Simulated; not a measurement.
Records of electronic-structure calculations.

```
! title: Tc of ScSiB in the AlB2 type from its phonons
! method: DFT PBE, scalar-relativistic, plane waves, PAW; PAW set soft_1
! program: unnamed code
! settings of one run: cutoff 420 eV, 9×9×9 k-mesh, Methfessel-Paxton occupations, smearing width 0.2 eV, 18×18×12 scattering mesh, 3×3×3 q-mesh, PAW set soft 1
! cost: 9 runs, 7.2 min in all on 4 threads of INTEL XEON PLATINUM 8581C at 2.10GHz (Emerald Rapids), shared host (the runs of this entry)
! notes: The structure was built from a prototype and need not be the compound’s stable phase. The program’s warnings: phonon interpolation lacks quadrupole term. The resistivity is not converged: the component that moves most changes by 36 % between the two finest meshes at 300 K. The structure is a hand-built model. By the run’s own test λ is not converged in the fine mesh: it moves by 29 % between the two finest, and by up to 50 % in the other runs. The run’s transport test calls it not converged in the mesh; ρ(300 K) moves by 36 % in the component that moves most. The compound is a prototype filled by a generator; [rest of the remark cut]
! meshes: q 3×3×3, k 9×9×9, scattering 18×18×12
! coupling constant λ: 0.189
! log mean phonon energy ħω_log: 33.3 meV
CELL_PARAMETERS angstrom
3.47675 0.00000 0.00000
-1.73837 3.01095 0.00000
0.00000 0.00000 3.73859
ATOMIC_POSITIONS crystal
Sc 0.00000 0.00000 0.00000
B 0.33333 0.66667 0.50000
Si 0.66667 0.33333 0.50000
```

[Logs are printed without paths, hosts, clocks, repeated set-up lines and the standing remarks that a program may print on its own settings, such as how far it seeks lower states.]

[Hosts, paths, dates, database ids (printed as entryN), source tags and the programs' standing remarks are cut or masked in the printed files.]
